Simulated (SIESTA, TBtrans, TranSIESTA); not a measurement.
# Cr chain with one bond drawn out by 1.5 Å: electron transport, part 2 of 6

How much does the conductance of Cr chain with one bond drawn out by 1.5 Å change when one lead's moments are turned? The current runs along the third cell vector; the first and last atoms are layers of the leads.

SIESTA 5.4.2, TranSIESTA 5.4.2 and TBtrans 5.4.2; LDA, numerical atomic orbitals (DZP), PseudoDojo norm-conserving files converted to PSML; Green functions with half-infinite leads (the session's first sound run).

So far. Step 2 (The electrode): SIESTA lists orbital radii in bohr. The longest on the lead's atoms, 7.43 bohr, is 3.93 Å, so two such orbitals overlap up to 7.86 Å; the nearest atoms of layers two apart are 12.00 Å apart. The projectors of the pseudopotentials let the Hamiltonian reach a little farther than the overlap.

### Step 3. The junction at zero bias, case parallel

This step: LDA, numerical atomic orbitals (DZP), PseudoDojo norm-conserving files converted to PSML; open system by non-equilibrium Green functions (TranSIESTA 5.4.2).

Now the junction itself. A periodic cycle gives a start, then the density is found from Green functions with open boundaries, summed on a complex contour that starts below the deepest valence shell.

Input file DEV.fdf:

```
SystemLabel DEV
NumberOfAtoms 12
NumberOfSpecies 1
%block ChemicalSpeciesLabel
  1 24 Cr
%endblock ChemicalSpeciesLabel
LatticeConstant 1.0 Ang
%block LatticeVectors
  9.000000 0.000000 0.000000
  0.000000 9.000000 0.000000
  0.000000 0.000000 30.300000
%endblock LatticeVectors
AtomicCoordinatesFormat Ang
%block AtomicCoordinatesAndAtomicSpecies
  4.500000 4.500000 1.200000 1
  4.500000 4.500000 3.600000 1
  4.500000 4.500000 6.000000 1
  4.500000 4.500000 8.400000 1
  4.500000 4.500000 10.800000 1
  4.500000 4.500000 13.200000 1
  4.500000 4.500000 17.100000 1
  4.500000 4.500000 19.500000 1
  4.500000 4.500000 21.900000 1
  4.500000 4.500000 24.300000 1
  4.500000 4.500000 26.700000 1
  4.500000 4.500000 29.100000 1
%endblock AtomicCoordinatesAndAtomicSpecies
%block DM.InitSpin
  1 4.00
  2 4.00
  3 4.00
  4 4.00
  5 4.00
  6 4.00
  7 4.00
  8 4.00
  9 4.00
  10 4.00
  11 4.00
  12 4.00
%endblock DM.InitSpin
XC.Functional LDA
XC.Authors PW92
PAO.BasisSize DZP
PAO.EnergyShift 0.01 Ry
PAO.SplitNorm 0.15
Mesh.Cutoff 300 Ry
ElectronicTemperature 300 K
Spin polarized
MaxSCFIterations 200
SCF.MustConverge true
SCF.DM.Tolerance 0.002
SCF.H.Tolerance 0.03 eV
TS.SCF.DM.Tolerance 0.0001
TS.SCF.H.Tolerance 2.205e-04 Ry
SCF.Mixer.Method Pulay
SCF.Mixer.Weight 0.05
SCF.Mixer.History 10
WriteMullikenPop 1
%block kgrid.MonkhorstPack
  1 0 0 0.0
  0 1 0 0.0
  0 0 5 0.0
%endblock kgrid.MonkhorstPack
%block TS.Elecs
  Left
  Right
%endblock TS.Elecs
%block TS.Elec.Left
  HS ELEC.TSHS
  DM-init bulk
  chemical-potential Left
  semi-inf-direction -A3
  electrode-position 1
  bulk true
  Eta 0.0001 eV
  Out-of-core true
  tbt.Out-of-core false
%endblock TS.Elec.Left
%block TS.Elec.Right
  HS ELEC.TSHS
  DM-init bulk
  chemical-potential Right
  semi-inf-direction +A3
  electrode-position end -1
  bulk true
  Eta 0.0001 eV
  Out-of-core true
  tbt.Out-of-core false
%endblock TS.Elec.Right
%block TS.ChemPots
  Left
  Right
%endblock TS.ChemPots
%block TS.ChemPot.Left
  mu V/2
  contour.eq
    begin
      C-Left
      T-Left
    end
%endblock TS.ChemPot.Left
%block TS.Contour.C-Left
  part circle
  from -90.0 eV + V/2 to -10 kT + V/2
  points 40
  method g-legendre
%endblock TS.Contour.C-Left
%block TS.Contour.T-Left
  part tail
  from prev to inf
  points 10
  method g-fermi
%endblock TS.Contour.T-Left
%block TS.ChemPot.Right
  mu -V/2
  contour.eq
    begin
      C-Right
      T-Right
    end
%endblock TS.ChemPot.Right
%block TS.Contour.C-Right
  part circle
  from -90.0 eV - V/2 to -10 kT - V/2
  points 40
  method g-legendre
%endblock TS.Contour.C-Right
%block TS.Contour.T-Right
  part tail
  from prev to inf
  points 10
  method g-fermi
%endblock TS.Contour.T-Right
TS.Elecs.Neglect.Principal true
TS.Contours.Eq.Pole 2.5 eV
%block TS.Contours.nEq
  neq
%endblock TS.Contours.nEq
%block TS.Contour.nEq.neq
  part line
  from -|V|/2 - 5 kT to |V|/2 + 5 kT
  delta 0.02 eV
  method mid-rule
%endblock TS.Contour.nEq.neq
SaveElectrostaticPotential true
DM.UseSaveDM true
SolutionMethod transiesta
TS.Voltage 0 eV
TS.SCF.dQ.Converge false
TS.Contours.nEq.Eta 0.005 eV
```

On the command line:

```console
OMP_NUM_THREADS=1 mpirun -n 4 siesta DEV.fdf > parallel.scf0.out
```

The log of the run:

```text
[set-up: chosen lines alone; mixer, timer, moment and ruler lines and repeats of a warning are left out throughout]
                           *  WELCOME TO SIESTA  *
reinit: Reading from file DEV.fdf
reinit: System Label: DEV
Semicore shell(s) with  8 electrons included in the valence for Cr
# WARNING: This information might be incomplete!
siesta: System type = chain
initatomlists: Number of atoms, orbitals, and projectors:     12   228   216
redata: Spin configuration                          = collinear
redata: Mesh Cutoff                                 =   300.0000 Ry
redata: Max. number of SCF Iter                     =      200
Total number of electrons:   168.000000
siesta: k-grid: Number of k-points = 3
ts: Voltage                                         =    0.0000 Volts
ts: Electronic temperature                          =  300.000000 K
ts: Solution method                                 =    BTD
ts:           >> Electrodes <<
ts: >> Left
ts:   Semi-infinite direction for electrode         = negative wrt. E3
ts:   Chemical shift                                =    0.000000 eV
ts:   Electronic temperature                        =  300.000000 K
ts:   Bulk H, S in electrode region                 =    T
ts: >> Right
ts:   Semi-infinite direction for electrode         = positive wrt. E3
ts:   Chemical shift                                =    0.000000 eV
ts:   Electronic temperature                        =  300.000000 K
ts:   Bulk H, S in electrode region                 =    T
ts:            >> Residual contour <<
ts:    Number of poles                              =   16
ts:          >> Equilibrium contour <<
 Left principal cell is perfect!
 Right principal cell is perfect!
Attempting to read DM, EDM from TSDE file... Failed...
Attempting to read DM from file... Failed...
transiesta: Initialization run using siesta
InitMesh: MESH = 96 x 96 x 320 = 2949120
InitMesh: Mesh cutoff (required, used) =   300.000   308.260 Ry
[...]
iscf     Eharris(eV)        E_KS(eV)     FreeEng(eV)     dDmax    Ef(eV) dHmax(eV)
   scf:    1   -28141.959075   -28702.885378   -28702.984914  0.925232 -0.121205 39.508224
   scf:    2   -28945.701378   -28850.885589   -28850.974379  0.602049 -1.139116 26.741691
   scf:    3   -27805.050022   -28580.599241   -28580.690465  1.138352 -1.565274127.441964
   scf:    4   -29056.355687   -28961.687968   -28961.790577  0.801038 -2.925943 15.830709
   scf:    5   -28974.061179   -28969.481075   -28969.581890  0.085549 -3.294745  6.222154
   scf:    6   -28971.075058   -28970.350326   -28970.441949  0.024612 -3.327307  4.067476
   scf:    7   -28971.538596   -28971.142170   -28971.215666  0.027259 -3.426662  1.330734
   scf:    8   -28971.731931   -28971.523026   -28971.562008  0.028017 -3.505006  3.252236
   scf:    9   -28971.318597   -28971.576310   -28971.608545  0.045127 -3.533449  2.788623
   scf:   10   -28970.986229   -28971.536742   -28971.570431  0.040575 -3.312778  2.052374
   scf:   11   -28971.491578   -28971.514514   -28971.548321  0.001239 -3.318267  2.233358
   scf:   12   -28971.424871   -28971.781814   -28971.811818  0.028878 -3.323054  1.933333
   scf:   13   -28971.891681   -28971.866501   -28971.893824  0.013688 -3.357395  0.407786
   scf:   14   -28971.863779   -28971.866480   -28971.893701  0.002468 -3.370098  0.278707
   scf:   15   -28971.867372   -28971.868813   -28971.896710  0.002535 -3.367881  0.231357
   scf:   16   -28971.868796   -28971.871188   -28971.899478  0.002536 -3.377179  0.194943
   scf:   17   -28971.869486   -28971.871920   -28971.900413  0.001872 -3.381058  0.105670
   scf:   18   -28971.872534   -28971.872551   -28971.901068  0.001532 -3.387934  0.049592
   scf:   19   -28971.872388   -28971.872558   -28971.901205  0.000846 -3.389701  0.029907
SCF Convergence by DM+H criterion
max |DM_out - DM_in|         :     0.0008457730
max |H_out - H_in|      (eV) :     0.0299067585
SCF cycle converged after 19 iterations
[...]
*  WELCOME TO TRANSIESTA  *
[...]
transiesta: Initializing bulk DM in electrodes.
[...]
transiesta: Charge distribution, target =    168.00000
Total charge                  [Q]  :    114.12117     53.87339    167.99456
Device                        [D]  :     37.59989     17.70237
Left                          [E1] :    37.59390     17.70159
Left                 / device [C1] :     0.44719      0.25122
Right                         [E2] :    37.59390     17.70159
Right                / device [C2] :     0.44719      0.25122
Other                         [O]  :      0.43911      0.26539
Excess charge                [dQ]  : -5.43703E-03
ts-q:         D        E1        C1        E2        C2         dQ    Qup-Qdn
ts-q:    54.998    55.295     0.689    55.295     0.689 -0.329E+00  0.601E+02
[...]
iscf     Eharris(eV)        E_KS(eV)     FreeEng(eV)     dDmax    Ef(eV) dHmax(eV)
ts-scf:    1   -36000.055991   -36002.387682   -36002.387682  0.024248 -3.389701  2.511830
ts-q:    55.542    55.295     0.710    55.295     0.710  0.257E+00  0.605E+02
ts-scf:    2   -36008.512221   -36005.921824   -36005.921824  0.030044 -3.389701  2.192201
ts-q:    55.308    55.295     0.703    55.295     0.703  0.892E-02  0.603E+02
ts-scf:    3   -36003.109128   -36004.585063   -36004.585063  0.012472 -3.389701  0.198255
ts-q:    55.247    55.295     0.703    55.295     0.703 -0.525E-01  0.603E+02
ts-scf:    4   -36003.793003   -36004.200500   -36004.200500  0.003867 -3.389701  0.407228
ts-q:    55.313    55.295     0.704    55.295     0.704  0.173E-01  0.603E+02
ts-scf:    5   -36004.966258   -36004.586124   -36004.586124  0.003777 -3.389701  0.186943
ts-q:    55.361    55.295     0.707    55.295     0.707  0.708E-01  0.604E+02
ts-scf:    6   -36004.913758   -36004.754188   -36004.754188  0.004453 -3.389701  0.614300
ts-q:    55.309    55.295     0.706    55.295     0.706  0.158E-01  0.604E+02
ts-scf:    7   -36004.177054   -36004.470623   -36004.470623  0.002963 -3.389701  0.155542
ts-q:    55.242    55.295     0.705    55.295     0.705 -0.517E-01  0.603E+02
ts-scf:    8   -36003.861192   -36004.178479   -36004.178479  0.003845 -3.389701  0.426858
ts-q:    55.321    55.295     0.707    55.295     0.707  0.314E-01  0.604E+02
ts-scf:    9   -36005.176662   -36004.683030   -36004.683030  0.004574 -3.389701  0.274626
ts-q:    55.298    55.295     0.706    55.295     0.706  0.534E-02  0.604E+02
ts-scf:   10   -36004.343560   -36004.515099   -36004.515099  0.001538 -3.389701  0.073886
ts-q:    55.297    55.295     0.706    55.295     0.706  0.397E-02  0.604E+02
ts-scf:   11   -36004.496491   -36004.505881   -36004.505881  0.000528 -3.389701  0.051651
ts-q:    55.293    55.295     0.706    55.295     0.706 -0.226E-03  0.604E+02
ts-scf:   12   -36004.456292   -36004.481326   -36004.481326  0.000276 -3.389701  0.015347
ts-q:    55.295    55.295     0.706    55.295     0.705  0.110E-02  0.604E+02
ts-scf:   13   -36004.496504   -36004.488849   -36004.488849  0.000792 -3.389701  0.028846
ts-q:    55.291    55.295     0.705    55.295     0.705 -0.281E-02  0.604E+02
ts-scf:   14   -36004.450086   -36004.469695   -36004.469695  0.001098 -3.389701  0.003660
ts-q:    55.292    55.295     0.705    55.295     0.705 -0.245E-02  0.604E+02
ts-scf:   15   -36004.474827   -36004.472242   -36004.472242  0.000070 -3.389701  0.000650
SCF Convergence by DM+H criterion
max |DM_out - DM_in|         :     0.0000701275
max |H_out - H_in|      (eV) :     0.0006502024
     Q(TS) - Q(dev)          :    -0.0024493203
SCF cycle converged after 15 iterations
[...]
siesta: E_KS(eV) =           -28971.9874
[...]
Max    2.179868    constrained
[...]
Max    2.179868    constrained
[...]
transiesta: Charge distribution, target =    168.00000
Total charge                  [Q]  :    114.19416     53.80339    167.99755
Device                        [D]  :     37.65398     17.63784
Left                          [E1] :    37.59390     17.70159
Left                 / device [C1] :     0.45663      0.24848
Right                         [E2] :    37.59390     17.70159
Right                / device [C2] :     0.45664      0.24848
Other                         [O]  :      0.43911      0.26539
Excess charge                [dQ]  : -2.44932E-03
[...]
siesta: Final energy (eV):
siesta:  Band Struct. =   -5335.171377
siesta:       Kinetic =   12915.217021
siesta:       Hartree =   22344.004670
siesta:         Edftu =       0.000000
siesta:       Eso     =       0.000000
siesta:    Ext. field =       0.000000
siesta:         Exch. =   -3937.490514
siesta:         Corr. =    -343.743478
siesta:     Bulk bias =       0.000000
siesta:   Exch.-corr. =   -4281.233992
siesta:  Ion-electron =  -58541.877574
siesta:       Ion-ion =   -1408.097531
siesta:       Ekinion =       0.000000
siesta: D3 dispersion =       0.000000
siesta:         Total =  -28971.987407
ts:         E-dN  =       0.000000
ts:     Band Stru =   -1772.885659
ts:       Kinetic =    4313.178152
ts:      Ion-elec =  -56972.323541
ts:         Total =  -36004.472242
siesta:         Fermi =      -3.389701
siesta: Atomic forces (eV/Ang):
siesta:      1    0.000000   -0.000000    0.001023
siesta:      2   -0.000000    0.000000   -0.001453
siesta:      3   -0.000000    0.000000   -0.077010
siesta:      4   -0.000000   -0.000000   -0.003166
siesta:      5    0.000000   -0.000000    0.015359
siesta:      6    0.000000   -0.000000    2.179868
siesta:      7   -0.000000   -0.000000   -2.179858
siesta:      8    0.000000    0.000000   -0.015290
siesta:      9    0.000000    0.000000    0.003076
siesta:     10   -0.000000    0.000000    0.077001
siesta:     11    0.000000   -0.000000    0.001463
siesta:     12   -0.000000    0.000000   -0.001015
siesta: ----------------------------------------
siesta:    Tot   -0.000000    0.000000   -0.000000
[...]
WARNING: BASIS_ENTHALPY and BASIS_HARRIS_ENTHALPY files are deprecated. They will be removed in future releases.
[...]
Mulliken Atomic Populations:
Atom #   charge [q] valence [e]      Sz [e]  Species
     1     0.000000   14.000000    5.016506  Cr
     2     0.000001   13.999999    5.016505  Cr
     3     0.000833   13.999167    5.018613  Cr
     4    -0.001136   14.001136    5.031619  Cr
     5    -0.077492   14.077492    5.076452  Cr
     6     0.079021   13.920979    5.035699  Cr
     7     0.079032   13.920968    5.035690  Cr
     8    -0.077501   14.077501    5.076451  Cr
     9    -0.001140   14.001140    5.031619  Cr
    10     0.000832   13.999168    5.018612  Cr
    11     0.000001   13.999999    5.016505  Cr
    12    -0.000000   14.000000    5.016506  Cr
-------------------------------------------
 Total     0.002449               60.390778
[...]
dhscf: Vacuum level (max, mean) =    0.058080    0.037856 eV
[...]
Job completed
Job completed
```

Run time: 62 s. Hardware: 4 MPI ranks of Intel Xeon Platinum 8259CL at 2.50GHz (Skylake/Cascade Lake), shared host; peak memory 1.1 GiB.

This step gave:

```yaml
orbitals: 228
excess_charge_of_the_open_region: -0.00245 e
```

Mulliken moment by atom:

| atom | Mulliken moment (μB) |
| --- | --- |
| Cr1 | 5.02 |
| Cr2 | 5.02 |
| Cr3 | 5.02 |
| Cr4 | 5.03 |
| Cr5 | 5.08 |
| Cr6 | 5.04 |
| Cr7 | 5.04 |
| Cr8 | 5.08 |
| Cr9 | 5.03 |
| Cr10 | 5.02 |
| Cr11 | 5.02 |
| Cr12 | 5.02 |

The open region is not held to a fixed charge; it ends 0.0024 electron under neutrality, which is small. The largest force on an atom between the electrode layers and over 3 Å from them is 2.2 eV/Å, so this geometry lies well off its minimum at this level.

(Continued in part 3 of 6.)

[Logs are printed without paths, hosts, clocks, repeated set-up lines and the standing remarks that a program may print on its own settings, such as how far it seeks lower states.]

[Hosts, paths, dates, database ids (printed as entryN), source tags and the programs' standing remarks are cut or masked in the printed files.]

[The hand estimate by Mott's formula is printed only where it lies within 25 % of the full integral.]
